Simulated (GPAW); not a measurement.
# Core-hole calculation of the S K edge in zinc-blende (ZnS)₁₋ₓ(CdS)ₓ at x = 0.25

What does the S K edge look like in zinc-blende (ZnS)₁₋ₓ(CdS)ₓ at x = 0.25?

Main program and level: GPAW 26.7.0; X-ray absorption from dipole matrix elements to empty bands, plane-wave PAW LDA.

### Step 1. The starting structure

The cell holds 16 atoms: 2 Cd, 8 S and 6 Zn. Its edges and angles: a = 7.796 Å, b = 7.796 Å, c = 7.796 Å, α = 60.0°, β = 60.0°, γ = 60.0°. 16-atom zinc-blende cell, 2 of 8 Zn sites taken by Cd at random, lattice constants typed for the ends and interpolated (Vegard).

### Step 2. Relaxation

The cell was built by hand, so its atoms are relaxed first: near-edge features follow bond lengths closely.

The input, relax.py:

```python
import numpy as np
from ase import Atoms
from ase.parallel import parprint, paropen
from gpaw import GPAW, PW, FermiDirac, Mixer, MixerDif, setup_paths
from ase.optimize import BFGS

atoms = Atoms('CdSZnSCdSZnSZnSZnSZnSZnS',
    cell=[[0, 5.5125, 5.5125],
     [5.5125, 0, 5.5125],
     [5.5125, 5.5125, 0]],
    scaled_positions=[[0.001987, 0.997485, 0.002049],
     [0.12411, 0.128945, 0.126265],
     [0.998765, 0.999767, 0.496257],
     [0.123157, 0.123994, 0.624463],
     [0.999953, 0.501361, 0.003507],
     [0.12122, 0.624076, 0.127081],
     [0.998754, 0.497804, 0.499589],
     [0.121076, 0.627763, 0.624403],
     [0.502327, 0.001941, 0.999524],
     [0.62533, 0.125977, 0.1281],
     [0.498504, 0.003317, 0.501692],
     [0.625396, 0.122714, 0.622996],
     [0.500034, 0.499217, 0.000354],
     [0.623738, 0.624704, 0.125142],
     [0.499114, 0.497362, 0.500253],
     [0.625359, 0.625102, 0.629039]],
    pbc=True)
atoms.calc = GPAW(legacy_gpaw=True, mode=PW(400, force_complex_dtype=True), xc='LDA', setups={},
    kpts={'size': (3, 3, 3), 'gamma': True}, occupations=FermiDirac(0.08),
    charge=0, mixer=Mixer(0.1, 5, 50), maxiter=150,
    convergence={'density': 0.0001, 'eigenstates': 1e-6}, txt='relax.txt')
steps = []
opt = BFGS(atoms, logfile='-')
opt.attach(lambda: steps.append([atoms.get_potential_energy(), float(np.linalg.norm(atoms.get_forces(), axis=1).max())]))
done = opt.run(fmax=0.05, steps=30)
out = dict(done=bool(done), steps=steps, frac=atoms.get_scaled_positions().tolist())
import json
with paropen('out.json', 'w') as f:
    json.dump(out, f)
```

Launch:

```sh
OMP_NUM_THREADS=1 mpirun -n 4 gpaw python relax.py
```

Numbers of over 12 decimals in the logs are rounded to 6 here.

Log:

```text
Input parameters:
  convergence: {density: 0.0001,
                eigenstates: 1e-06}
  kpts: {gamma: True,
         size: (3, 3, 3)}
  maxiter: 150
  mixer: {backend: pulay,
          beta: 0.1,
          method: separate,
          nmaxold: 5,
          weight: 50}
  mode: {ecut: 400.0,
         force_complex_dtype: True,
         name: pw}
  occupations: {fixmagmom: False,
                name: fermi-dirac,
[...]
14 Zn    0.00568    0.01515    0.01141
 15 S    -0.00787    0.00168    0.00208
Step     Time          Energy          fmax
BFGS:    0 02:01:50      -63.346080        2.022669
BFGS:    1 02:02:20      -63.541434        1.600279
BFGS:    2 02:03:01      -63.926834        0.207995
BFGS:    3 02:03:31      -63.934104        0.150614
BFGS:    4 02:03:54      -63.935703        0.118180
BFGS:    5 02:04:24      -63.939105        0.061319
BFGS:    6 02:04:43      -63.939434        0.041859
[key lines of the parts left out:]
Converged after 5 iterations.
Dipole moment: (-21.470890, -18.046673, -20.917765) |e|*Ang
Free energy:    -63.939434
Fermi level: 4.27938
```

The job ended after 3.7 min (4 MPI ranks of Arm Neoverse V2, shared host; peak memory 0.37 GiB; 15 min of CPU time).

In 6 steps the energy fell by 593 meV (energies extrapolated to zero smearing) and the largest force to 0.042 eV/Å. Atom 6 (S; the text counts from 1, the script from 0) is among those that moved most, by 0.16 Å.

### Step 3. The field without a hole

The ground state comes first: it tells whether the system has a gap, which decides how the excited electron is treated.

The input, scf.py:

```python
import numpy as np
from ase import Atoms
from ase.parallel import parprint, paropen
from gpaw import GPAW, PW, FermiDirac, Mixer, MixerDif, setup_paths
from gpaw.test import gen
setup_paths.insert(0, '.')
gen('S', name='nch1s', xcname='LDA', corehole=(1, 0, 0), write_xml=True)
from gpaw.mpi import world
world.barrier()

atoms = Atoms('CdSZnSCdSZnSZnSZnSZnSZnS',
    cell=[[0, 5.5125, 5.5125],
     [5.5125, 0, 5.5125],
     [5.5125, 5.5125, 0]],
    scaled_positions=[[0.0000269, 0.0009759, 0.9995286],
     [0.1388697, 0.1139651, 0.136737],
     [0.9991145, 0.9992692, 0.4992219],
     [0.1290148, 0.1299318, 0.607857],
     [0.9971581, 0.5033636, 0.9991014],
     [0.137167, 0.6118285, 0.1393165],
     [0.9979326, 0.4981409, 0.5024405],
     [0.1291725, 0.6307994, 0.6073201],
     [0.501873, 0.0006515, 0.0003755],
     [0.6078897, 0.1311021, 0.1319404],
     [0.4980024, 0.0004773, 0.501652],
     [0.6246624, 0.1248047, 0.6257801],
     [0.5000562, 0.4996435, 0.0006193],
     [0.6056599, 0.6320821, 0.1315044],
     [0.498466, 0.4998934, 0.5008627],
     [0.6236076, 0.6246882, 0.6265109]],
    pbc=True)
atoms.calc = calc = GPAW(legacy_gpaw=True, mode=PW(400, force_complex_dtype=True), xc='LDA', setups={3: 'nch1s'},
    kpts={'size': (3, 3, 3), 'gamma': True}, occupations=FermiDirac(0.05),
    charge=0, mixer=Mixer(0.1, 5, 50), maxiter=150,
    convergence={'density': 0.0001, 'eigenstates': 1e-6}, txt='scf.txt')
energy = atoms.get_potential_energy() + calc.get_reference_energy()
ef = calc.get_fermi_level()
out = dict(energy=energy, fermi=ef, forces=atoms.get_forces().tolist())
parprint(f'all-electron energy {energy:.4f} eV, Fermi level {ef:.4f} eV')
ev = np.array([[calc.get_eigenvalues(k, s) for k in range(len(calc.get_ibz_k_points()))] for s in range(calc.get_number_of_spins())])
out['homo'], out['lumo'], out['counts'] = ev[ev < ef].max(), ev[ev > ef].min(), sorted(set((ev < ef).sum((0, 2)).tolist()))
out['filled'] = (ev[:, 0] < ef).sum(1).tolist()
import json
with paropen('out.json', 'w') as f:
    json.dump(out, f)
```

Launch:

```sh
OMP_NUM_THREADS=1 mpirun -n 4 gpaw python scf.py
```

Log:

```text
Input parameters:
  convergence: {density: 0.0001,
                eigenstates: 1e-06}
  kpts: {gamma: True,
         size: (3, 3, 3)}
  maxiter: 150
  mixer: {backend: pulay,
          beta: 0.1,
          method: separate,
          nmaxold: 5,
          weight: 50}
  mode: {ecut: 400.0,
         force_complex_dtype: True,
         name: pw}
  occupations: {fixmagmom: False,
                name: fermi-dirac,
                width: 0.05}
  setups: {3: nch1s}

Initialize ...

[... PAW data sets ...]

Reference energy: -683396.015074  # eV

Spin-paired calculation

[... convergence settings ...]
Symmetries present (total): 1
  [... symmetry matrices ...]

27 k-points: 3 x 3 x 3 Monkhorst-Pack grid
14 k-points in the irreducible part of the Brillouin zone
       k-points in crystal coordinates                weights
   0:     0.00000000    0.00000000    0.00000000          1/27
   1:     0.00000000    0.00000000    0.33333333          2/27
   2:     0.00000000    0.33333333   -0.33333333          2/27
   3:     0.00000000    0.33333333    0.00000000          2/27
   4:     0.00000000    0.33333333    0.33333333          2/27
   5:     0.33333333   -0.33333333   -0.33333333          2/27
   6:     0.33333333   -0.33333333    0.00000000          2/27
   7:     0.33333333   -0.33333333    0.33333333          2/27
   8:     0.33333333    0.00000000   -0.33333333          2/27
   9:     0.33333333    0.00000000    0.00000000          2/27
          ...
  13:     0.33333333    0.33333333    0.33333333          2/27

Wave functions: Plane wave expansion
  Cutoff energy: 400.000 eV
  Number of coefficients (min, max): 6051, 6108
  Pulay-stress correction: 0.000000 eV/Ang^3 (de/decut=0.000000)
  Using FFTW library
  Wavefunction extrapolation:
    Improved wavefunction reuse through dual PAW basis

Occupation numbers: Fermi-Dirac:
  width: 0.0500  # eV

Eigensolver
   Davidson(niter=2)

Densities:
  Coarse grid: 36*36*36 grid
  Fine grid: 72*72*72 grid
  Total Charge: 0.000000

Density mixing:
  Method: separate
  Backend: pulay
  Linear mixing parameter: 0.1
  old densities: 5
  Width of damping distribution: 1.1
  Damping of long wavelength oscillations: 50

[... Hamiltonian set-up ...]
Number of atoms: 16
Number of atomic orbitals: 104
Number of bands in calculation: 91
Number of valence electrons: 144
Bands to converge: occupied

... initialized

Initializing position-dependent things.

Density initialized from atomic densities
Creating initial wave functions:
  91 bands from LCAO basis set

                               Zn

                                 Cd

                         Zn

                           S

                   S   Zn
                    S
               Zn
            S            S
                ZS
        Zn
                   S
                       Cd
          S

Atomic positions and initial magnetic moments

Positions:
   0 Cd     5.515281    5.510050    0.005528    ( 0.0000,  0.0000,  0.0000)
   1 S      1.381995    1.519282    1.393752    ( 0.0000,  0.0000,  0.0000)
   2 Zn     8.260432    8.259579   11.016090    ( 0.0000,  0.0000,  0.0000)
   3 S      4.067061    4.062006    1.427443    ( 0.0000,  0.0000,  0.0000)
   4 Cd     8.282338   11.004380    8.271626    ( 0.0000,  0.0000,  0.0000)
   5 S      4.140687    1.524115    4.128838    ( 0.0000,  0.0000,  0.0000)
   6 Zn     5.515705    8.270807    8.247105    ( 0.0000,  0.0000,  0.0000)
[...]
13 S      4.209271    4.063618    6.823053    ( 0.0000,  0.0000,  0.0000)
  14 Zn     5.516668    5.508799    5.503456    ( 0.0000,  0.0000,  0.0000)
  15 S      6.897235    6.891278    6.881231    ( 0.0000,  0.0000,  0.0000)

Unit cell:
           periodic     x           y           z      points  spacing
  1. axis:    yes    0.000000    5.512500    5.512500    36     0.1768
  2. axis:    yes    5.512500    0.000000    5.512500    36     0.1768
  3. axis:    yes    5.512500    5.512500    0.000000    36     0.1768

  Lengths:   7.795852   7.795852   7.795852
  Angles:   60.000000  60.000000  60.000000

Effective grid spacing dv^(1/3) = 0.1929

iter:   1   -65.977932
iter:   2   -65.598681   -0.27  -1.18
iter:   3   -64.022796   -1.16  -1.26
iter:   4   -64.080900   -1.94  -1.58
iter:   5   -64.164283   -1.84  -1.64
iter:   6   -63.978206   -2.75  -2.09
iter:   7   -63.945113   -2.40  -2.57
iter:   8   -63.940631c  -3.57  -3.03
iter:   9   -63.939747c  -4.62  -3.20
iter:  10   -63.940186c  -4.94  -3.32
iter:  11   -63.939541c  -4.30  -3.34
iter:  12   -63.939445c  -5.64  -3.83
iter:  13   -63.939444c  -6.04c -4.29c

Converged after 13 iterations.

Dipole moment: (-21.469709, -18.045338, -20.916457) |e|*Ang

Energy contributions relative to reference atoms: (reference = -683396.015074)

Kinetic:        +80.075074
Potential:      -69.593197
External:        +0.000000
XC:             -74.794796
Entropy (-ST):   -0.000000
Local:           +0.373476
SIC:             +0.000000
--------------------------
Free energy:    -63.939444
Extrapolated:   -63.939444

Showing only first 2 kpts
 Kpt  Band  Eigenvalues  Occupancy
  0    70      3.46705    2.00000
  0    71      3.52413    2.00000
  0    72      4.95578    0.00000
  0    73      6.29478    0.00000

  1    70      3.25493    2.00000
  1    71      3.30911    2.00000
  1    72      6.10929    0.00000
  1    73      6.52039    0.00000

Fermi level: 4.25282

Gap: 1.432 eV
Transition (v -> c):
  (s=0, k=0, n=71, [0.00, 0.00, 0.00]) -> (s=0, k=0, n=72, [0.00, 0.00, 0.00])
No difference between direct/indirect transitions

Forces in eV/Ang:
  0 Cd    0.00474   -0.01145   -0.00799
  1 S     0.00277   -0.02833   -0.02813
  2 Zn    0.03050    0.01279   -0.00865
  3 S     0.01010    0.00791    0.01164
  4 Cd   -0.01140   -0.00809   -0.00558
  5 S     0.00483   -0.02231    0.00331
  6 Zn    0.01703   -0.00883    0.00539
[...]
13 S    -0.01383    0.00440    0.00537
 14 Zn    0.00466    0.01548    0.01022
 15 S    -0.00518    0.00607    0.00245
Scalar-relativistic atomic LDA calculation for S (Sulfur, Z=16)
Core hole in 1s state (1s occupation: 2.0)
450 radial gridpoints.
|------------------------------------------------|
|------------------------------------------------|
[... the atom generator's iteration count ...]

Energy contributions:
-------------------------
Kinetic:     +398.923399
XC:           -24.210329
Potential:   -772.509196
-------------------------
Total:       -397.796126

state      eigenvalue         ekin         rmax
-----------------------------------------------
1s^2.0 :   -88.078630   121.519046        0.063
2s^2.0 :    -7.745453    18.438857        0.389
2p^6.0 :    -5.751715    17.606302        0.325
3s^2.0 :    -0.634959     2.788351        1.406
3p^4.0 :    -0.261139     1.948270        1.598
-----------------------------------------------
(units: Bohr and Hartree)

Generating PAW setup
Kinetic energy of the core from tauc = 386.637961
Cutoffs:
rc(s)=1.840
rc(p)=1.850
rc(d)=1.700
rc(vbar)=1.720
rc(comp)=1.430
rc(nct)=1.850

Kinetic energy of the core states: 385.553617
Charge: 0.0
Core electrons: 10.0
Valence electrons: 6.0
Pseudo-core charge: 0.059824
Shape function alpha=4.890
Pseudo-electron charge 6.430847
state    eigenvalue         norm
--------------------------------
3s(2) :    -0.634959     1.191395
*s    :     0.365041
3p(4) :    -0.261139     0.997058
*p    :     0.738861
*d    :     0.000000
--------------------------------

Diagonalizing with gridspacing h=0.050

state   all-electron     PAW
-------------------------------
3s:      -0.634959    -0.635587
3p:      -0.261139    -0.261554
*d:                    0.043150
*f:                    0.074695
-------------------------------
all-electron energy -683459.9545 eV, Fermi level 4.2528 eV
```

Run time: 54 s. Hardware: 4 MPI ranks; peak memory 0.35 GiB; 3.6 min of CPU time.

The mesh shows a gap of 1.43 eV. The excited electron is kept all the same, so that all members of the series, with or without a gap, are treated alike.

### Step 4. Cell without a hole, the energy reference

The photon energy needs a difference of total energies, so the cell and mesh of the coming hole run are first run without a hole.

scf.py: that of step 3 with these lines changed.

```diff
@@ -32,3 +32,3 @@
 atoms.calc = calc = GPAW(legacy_gpaw=True, mode=PW(400, force_complex_dtype=True), xc='LDA', setups={3: 'nch1s'},
-    kpts={'size': (3, 3, 3), 'gamma': True}, occupations=FermiDirac(0.05),
+    kpts={'size': (3, 3, 3), 'gamma': True}, occupations=FermiDirac(0.02),
     charge=0, mixer=Mixer(0.1, 5, 50), maxiter=150,
```

Log:

```text
Input parameters:
  convergence: {density: 0.0001,
                eigenstates: 1e-06}
  kpts: {gamma: True,
         size: (3, 3, 3)}
  maxiter: 150
  mixer: {backend: pulay,
          beta: 0.1,
          method: separate,
          nmaxold: 5,
          weight: 50}
  mode: {ecut: 400.0,
         force_complex_dtype: True,
         name: pw}
  occupations: {fixmagmom: False,
                name: fermi-dirac,
[...]
3s(2) :    -0.634959     1.191395
*s    :     0.365041
3p(4) :    -0.261139     0.997058
*p    :     0.738861
*d    :     0.000000
--------------------------------

Diagonalizing with gridspacing h=0.050

state   all-electron     PAW
-------------------------------
3s:      -0.634959    -0.635587
3p:      -0.261139    -0.261554
*d:                    0.043150
*f:                    0.074695
-------------------------------
all-electron energy -683459.9545 eV, Fermi level 3.9739 eV
[key lines of the parts left out:]
Converged after 13 iterations.
Dipole moment: (-21.469709, -18.045338, -20.916457) |e|*Ang
Free energy:    -63.939444
Fermi level: 3.97394
```

Wall time 54 s (4 MPI ranks); peak memory 0.35 GiB; 3.6 min of CPU time.

Reference energy: -683459.954 eV with the cores included.

(Part 1 of 3 ends here.)

[Banner, clock and machine lines of the logs are left out without a mark of their own.]

[Logs are printed without paths, hosts, clocks, repeated set-up lines and the standing remarks that a program may print on its own settings, such as how far it seeks lower states.]

[Hosts, paths, dates, database ids (printed as entryN), source tags and the programs' standing remarks are cut or masked in the printed files.]

[Lists of maxima count a maximum above −3 eV only where it reaches 4 % of the highest in the window and stands out from its surroundings by 2 % of it (1.5 % where it reaches 55 %); shoulders and weaker maxima are passed over, and of the rest the first, up to two pre-edge ones and the few strongest are named.]
